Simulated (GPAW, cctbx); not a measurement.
# How far are the atoms of Sc2Te2Pb2S3 from free atoms?

Question: by how much does bonding change the X-ray structure factors of Sc2Te2Pb2S3, how firmly does DFT give the change, and what does a routine refinement make of it?

The cell comes from substitution in a known structure type and wasn't matched to any measured phase. All numbers below are calculated.

## 1. Relax the structure

The density hangs on the geometry, so cell and atoms are relaxed first, with the symmetry held. The cutoff is set higher than for the density because stress converges slowly with plane waves.

Settings: GPAW 26.7.0, PBE, 570 eV, 4×4×1 k-points (along the axes of the calculation cell), Fermi–Dirac width 0.05 eV, BFGS to 0.03 eV/Å.

```text
cell
1.0
     4.131000000    0.000000000    0.000000000
    -2.065500000    3.577550943    0.000000000
     0.000000000    0.000000000   16.354000000
Pb Te Sc S
2 2 2 3
Direct
0.666666667 0.333333333 0.396800000
0.333333333 0.666666667 0.603200000
0.666666667 0.333333333 0.092300000
0.333333333 0.666666667 0.907700000
0.000000000 0.000000000 0.805300000
0.000000000 0.000000000 0.194700000
0.000000000 0.000000000 0.500000000
0.666666667 0.333333333 0.701100000
0.333333333 0.666666667 0.298900000
```

```console
$ OMP_NUM_THREADS=1 mpirun -n 4 gpaw python run.py > gpaw.log
```

```text
BFGS:    0      -44.037648        1.225600
BFGS:    1      -44.104401        1.108688
BFGS:    2      -44.361957        0.485637
BFGS:    3      -44.373330        0.451332
...
BFGS:   16      -44.477090        0.067144
BFGS:   17      -44.477675        0.033096
BFGS:   18      -44.477821        0.029278
cell  4.0642 4.0642 17.0420  90.00 90.00 120.00
volume 243.787 A^3, largest force 0.020 eV/A, largest stress 0.17 GPa
```

After 18 steps the volume has changed by +0.9 % and the energy by -0.440 eV; the largest stress left is 0.17 GPa. It took 4.2 min on 4 cores of Intel(R) Xeon(R) CPU @ 2.60GHz (Ice Lake) (shared host), peak memory 1.7 GiB.

Relaxed structure: P-3m1 (no. 164), a = 4.0642 Å, b = 4.0642 Å, c = 17.0420 Å, α = 90.00°, β = 90.00°, γ = 120.00°.

```
atom  mult.    x    y       z
 Pb1      2  2/3  1/3  0.3940
 Te1      2  2/3  1/3  0.1008
 Sc1      2    0    0  0.8055
  S1      1    0    0     1/2
  S2      2  2/3  1/3  0.7146
```

## 2. Density and charge transfer

X-rays see the whole electron density, so the PAW density is rebuilt with its core regions. Subtracting spherical free atoms from the same code cancels the cores and leaves the deformation density Δρ, the part due to bonding.

Settings: PBE, 450 eV, 5×5×1 k-points (along the axes of the calculation cell), Fermi–Dirac width 0.05 eV; primitive cell of 9 atoms.

```console
$ OMP_NUM_THREADS=1 mpirun -n 4 gpaw python run.py > gpaw.log
```

```text
|iter:   1|       0s |  -46.274446 | +0.72 |       |
|iter:   2|       0s |  -45.707322 | -0.23 | -1.13 |
|iter:   3|       1s |  -44.707480 | +0.13 | -1.19 |
...
|iter:  14|       8s |  -44.436980c| -6.48 | -5.38c|
|iter:  15|       8s |  -44.436980c| -6.99 | -5.76c|
|iter:  16|       9s |  -44.436980c| -7.50c| -6.24c|
```

```text
grid (40, 40, 168)  electrons 358.000  moved by bonding 2.085 e
deformation density beyond 0.5 A of the nuclei: max 0.264, min -0.127 e/A^3
atom        x       y       z   Voronoi charge  moment
Pb1    0.6667  0.3333  0.3940      0.371       0.00
Pb2    0.3333  0.6667  0.6060      0.371       0.00
Te3    0.6667  0.3333  0.1008     -0.112       0.00
Te4    0.3333  0.6667  0.8992     -0.112       0.00
Sc5    0.0000  0.0000  0.8055      0.195       0.00
Sc6    0.0000  0.0000  0.1945      0.195       0.00
S 7    0.0000  0.0000  0.5000     -0.345       0.00
S 8    0.6667  0.3333  0.7146     -0.281       0.00
S 9    0.3333  0.6667  0.2854     -0.281       0.00
mean inner potential of superposed free atoms 15.995 V
total magnetic moment 0.000 muB
```

Deformation density in a plane through the shortest contact of the Sc atom at the origin, in 0.01 e/Å³ (clipped at ±99); x from -1.6 to 4.4 Å, y from 2.4 down to -2.4 Å:

```text
  1   4   3  -2  -1   1   3   2  -1  -3   1   3   2  -3  -2   0
 -1   1   3   5   6   5   2   0  -2  -3  -2  -2  -2  -2  -2  -1
  0   0   1   4   5   4   1  -1  -1  -1   0   1   0  -1  -1  -1
  1   0  -1   0   2   0  -2  -2  -1   1   3   4   3   2   0  -1
  3   1  -3  -1   8  -2  -4  -2   1   3   3   3   4   3   2  -1
  6   5   0  -3   .  -1  -1   0   4   6   0   .  -1   4   3   0
  9   8   7   .   .   .   8   2   5   6   .   .   .   3   4   1
  7   5  -1  -6   .  -3  -2   0   3   4  -1   .   0   3   2   0
  3   1  -2  -1   7   1  -2  -1   1   2   4   6   6   3   1  -1
  0   0   0   4   8   6   2   0   0   1   3   5   5   1  -1  -1
  0   0   2   6   9   7   4   2   0  -1   0   2   1  -2  -2  -1
 -1   0   1   3   1   0   2   3   2  -2  -3   6   2  -4  -3   0
 -1  -1   0  -2   2  -3  -3   5   6   1  -2  20   0   0  -1   3
```

Atoms in or within 0.15 Å of the plane: Sc (0.0, 0.0), S (2.8, 0.0) Å. Dots mark points within about 0.45 Å of a nucleus; large values next to them are atomic features.

S gains most (-0.30 e) and Pb loses most (+0.37 e), in averages over each element's sites; S is the most electronegative element, but the order of the others doesn't follow electronegativity. Such charges fall far short of formal ones, since overlapping free atoms already put density on their neighbours. Along the shortest contact from the Sc atom at the map's origin, Sc–S at 2.81 Å, Δρ is +0.04 e/Å³ at the midpoint; the highest value on the line, +0.26, lies at the edge of the range, 0.5 Å from Sc, and is an atomic rather than a bond feature: little piles up between the atoms. At the midpoints of other shortest contacts it is +0.09 (Te–Sc, 2.84 Å) and +0.02 (Pb–S, 2.96 Å) e/Å³. Point values carry grid noise of about 0.01 e/Å³. The run needed 16 iterations, 17 s.

## 3. From the density to structure factors

The Fourier components of Δρ, added to those of the free atoms, give the static X-ray structure factors; the Mott–Bethe relation turns them into the Fourier components V of the potential that fast electrons feel.

```text
static structure factors of the conventional cell: F in electrons, V (Mott-Bethe) in volts
   h  k  l      d  |F| table  |F| free   |F| DFT   change   |V| free  |V| DFT  change %
   0  0  1 17.0420    53.728    53.686    53.585   -0.101     0.866    1.419     63.8
   0  0  2  8.5210    25.508    25.427    25.319   -0.108     0.760    0.612    -19.5
   0  0  3  5.6807     4.246     4.092     3.659   -0.433     1.449    1.186    -18.1
   0  0  4  4.2605   175.651   175.546   175.407   -0.139     4.066    4.113      1.2
   1  0  0  3.5197    85.871    85.849    85.936    0.087     1.433    1.413     -1.4
   1  0 -1  3.4470    80.664    80.695    80.708    0.013     1.983    1.980     -0.1
   1  0  1  3.4470   127.390   127.263   126.837   -0.426     2.502    2.597      3.8
   0  0  5  3.4084    52.688    52.477    51.675   -0.802     0.298    0.473     58.8
   1  0  2  3.2531    72.752    72.560    71.742   -0.817     0.856    1.019     19.0
   1  0 -2  3.2531     8.081     7.989     8.044    0.055     0.912    0.923      1.2
   1  0  3  2.9919   138.775   138.822   138.904    0.082     3.044    3.030     -0.5
   1  0 -3  2.9919   265.091   265.051   265.549    0.497     8.517    8.433     -1.0
   0  0  6  2.8403   140.162   140.178   139.837   -0.341     3.099    3.151      1.7
   1  0  4  2.7135    77.791    77.812    77.586   -0.226     2.152    2.184      1.5
```

The largest X-ray change is -0.82 e on 102, 1.1 % of |F|. For electrons V goes as (Z − F)/g², so a change of F counts against Z − F, which is small at low angle and wherever the atoms' terms cancel: |V| of 001 moves by +63.8 % (0.87 to 1.42 V) against -0.2 % in |F|. The last three rows still change by up to 0.50 e; the table stops while the angles are still low. The tabulated Hartree–Fock atoms differ from the free DFT atoms by up to 0.21 e, so the choice of reference atom matters too.

## 4. The functional ladder

The same geometry is run with other functionals, to see whether the bonding signal is larger than the spread between approximations. Free atoms are LDA for LDA and PBE otherwise. Any other changed setting is in the row's label.

```csv
run,ΔF 102 (e),ΔF 005 (e),ΔF 1 0 -3 (e),q(S) (e),moved (e),time
PBE,-0.817,-0.802,+0.497,-0.302,2.085,17 s
LDA,-0.760,-0.742,+0.418,-0.282,1.950,17 s
RPBE,-0.848,-0.840,+0.545,-0.319,2.231,17 s
```

At the base's settings ΔF(102) spans -0.848 to -0.760 e, a spread of 11 % of the PBE value; over the three listed reflections the spread is at most 26 %, so the sign holds and the size hangs on the functional. Times are from shared hosts.

## 5. Refining ordinary atoms against data with bonding

Routine crystallography fits spherical atoms. To see the bias, intensities are simulated from tabulated atoms plus the DFT change ΔF, so that bonding alone can misfit (15954 reflections of the full sphere, merged to the counts below, to 0.4 Å, 0.5 % proportional noise plus counting noise, assumed isotropic U as listed, Δρ smeared by the mean U) and refined with cctbx over different ranges.

| range | data | R1 | GooF | U Pb1 (true 0.0061) | U Te1 (true 0.0073) | U Sc1 (true 0.0102) | U S1 (true 0.0111) | largest shift (Å) | Δρ max, min (e/Å³) |
| --- | --- | --- | --- | --- | --- | --- | --- | --- | --- |
| all data | 1639 | 0.0046 | 0.96 | 0.0061 | 0.0073 | 0.0102 | 0.0111 | 0.0003 | 0.53, -0.58 |
| low resolution, d > 0.84 | 219 | 0.0027 | 0.98 | 0.0061 | 0.0073 | 0.0103 | 0.0110 | 0.0009 | 0.13, -0.13 |
| high order, d < 0.75 | 1343 | 0.0056 | 0.96 | 0.0061 | 0.0073 | 0.0102 | 0.0111 | 0.0002 | 0.53, -0.43 |
| occupancies free, d > 0.7 | 350 | 0.0027 | 0.95 | 0.0061 | 0.0073 | 0.0102 | 0.0111 | 0.0005 | 0.19, -0.18 |

With all data GooF is 0.96, so at this noise the bonding hardly shows; the top residual peak lies 1.21 Å from S and 2.42 Å from Pb. No U is off by more than 3 s.u. at low resolution. With Pb1 held at 1 and the scale free, the other occupancies refine to Te1 1.000(0.001), Sc1 0.998(0.002), S1 1.001(0.004) and S2 1.001(0.002), within three s.u. of full.

## 6. Answer

Bonding moves 2.08 e in the primitive cell of Sc2Te2Pb2S3 and changes the structure factors of the conventional cell in the table above by at most 0.82 e (102, 1.1 %), and among reflections above 2 % of the strongest by up to 1.5 % (005). The shortest bond, Sc–S, has Δρ = +0.04 e/Å³ at its midpoint. At the base's settings ΔF(102) spans -0.848 to -0.760 e, a spread of 11 % of the PBE value; over the three listed reflections the spread is at most 26 %, so the sign holds and the size hangs on the functional. With all data GooF is 0.96, so at this noise the bonding hardly shows. Limits: static density, frozen cores, no spin–orbit coupling.

[Outputs are excerpts: Python notices, other lines and further rows are left out; steps that failed or that the build refused (PBEsol, TPSS) are not shown.]

[Logs are printed without paths, hosts, clocks, repeated set-up lines and the standing remarks that a program may print on its own settings, such as how far it seeks lower states.]
